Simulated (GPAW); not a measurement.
Consider zinc-blende (GaAs)1-x(InAs)x, x = 0.125.

```xyz
16
Lattice="0.0000 5.7036 5.7036 5.7036 0.0000 5.7036 5.7036 5.7036 0.0000" Properties=species:S:1:pos:R:3 pbc="T T T"
Ga    5.7092    0.0136    5.7102
As    1.4326    1.4329    1.4326
Ga    2.8611    8.5581    5.7091
As    4.2280    4.3408    1.3769
Ga    8.5504   11.3950    8.5524
As    4.2149    1.3653    4.3316
In    5.6945    2.8483    2.8574
As    7.1806    4.3232    4.3355
Ga    0.0081    2.8594    2.8627
As    1.4302    4.2872    4.2881
Ga    8.5476    5.7103    8.5543
As    4.2759    7.1326    4.2738
Ga    2.8591    2.8583    5.7073
As    4.2875    4.2794    7.1314
Ga    5.7013    5.7086    5.6973
As    7.1780    7.0843    7.0722
```

Absorber: atom 2, with 4 Ga at 2.47 Å (tetrahedral). Method: GPAW, PBE, excited-electron core hole (neutral cell), 16-atom cell with 8.1 Å between holes, 4×4×4 k points, dipole transitions, Gaussian full width 2.14 eV up to 4 eV, rising linearly to 3.5 eV at 25 eV.

Where do the maxima of the As K edge fall?

Main maxima up to 26 eV above the zero (height): 3.2 eV (1.49), 6.2 eV (1.28), 12.0 eV (0.81), 17.0 eV (0.91), 20.2 eV (0.89) and 24.2 eV (1.03). A K edge sees empty p states on the absorber. 

The As K spectrum (energy from the lowest empty level; intensity scaled to a mean of 1 over the first 20 eV):

```
E (eV)  intensity
  -2.0       0.02
  -1.4       0.11
  -0.8       0.32
  -0.2       0.66
   0.4       1.00
   1.0       1.17
   1.6       1.22
   2.2       1.29
   2.8       1.44
   3.4       1.49
   4.0       1.38
   4.6       1.24
   5.2       1.21
   5.8       1.26
   6.4       1.27
   7.0       1.21
   7.6       1.13
   8.2       1.05
   8.8       0.94
   9.4       0.84
  10.0       0.78
  10.6       0.78
  11.2       0.80
  11.8       0.81
  12.4       0.81
  13.0       0.78
  13.6       0.75
  14.2       0.72
  14.8       0.73
  15.4       0.78
  16.0       0.85
  16.6       0.90
  17.2       0.91
  17.8       0.88
  18.4       0.86
  19.0       0.86
  19.6       0.88
  20.2       0.89
  20.8       0.88
  21.4       0.86
  22.0       0.87
  22.6       0.91
  23.2       0.98
  23.8       1.02
  24.4       1.02
  25.0       0.96
  25.6       0.86
  26.2       0.74
```

The script folds with a Gaussian, whereas the core hole's own line is a Lorentzian, so the onset is too steep and the first peak too high. The cell shows no gap over 0.35 eV; the host's own band filling, the defect's levels or the functional may be the cause.

Run times and hardware (GPAW, PBE, InGa7As8, 16 atoms, k-mesh 3×3×3, cutoff 400 eV), all on 4 MPI ranks of Arm Neoverse V1, shared host:

| run | spectrum's k-mesh | empty bands | core hole | wall time |
| --- | --- | --- | --- | --- |
| SCF | – | – | – | 54 s |
| core-level spectrum | 4×4×4 | 190 | XCH | 6.8 min |

[Banner, clock and machine lines of the logs are left out without a mark of their own.]

[Logs are printed without paths, hosts, clocks, repeated set-up lines and the standing remarks that a program may print on its own settings, such as how far it seeks lower states.]

[Hosts, paths, dates, database ids (printed as entryN), source tags and the programs' standing remarks are cut or masked in the printed files.]

[Lists of maxima count a maximum above −3 eV only where it reaches 4 % of the highest in the window and stands out from its surroundings by 2 % of it (1.5 % where it reaches 55 %); shoulders and weaker maxima are passed over, and of the rest the first, up to two pre-edge ones and the few strongest are named.]
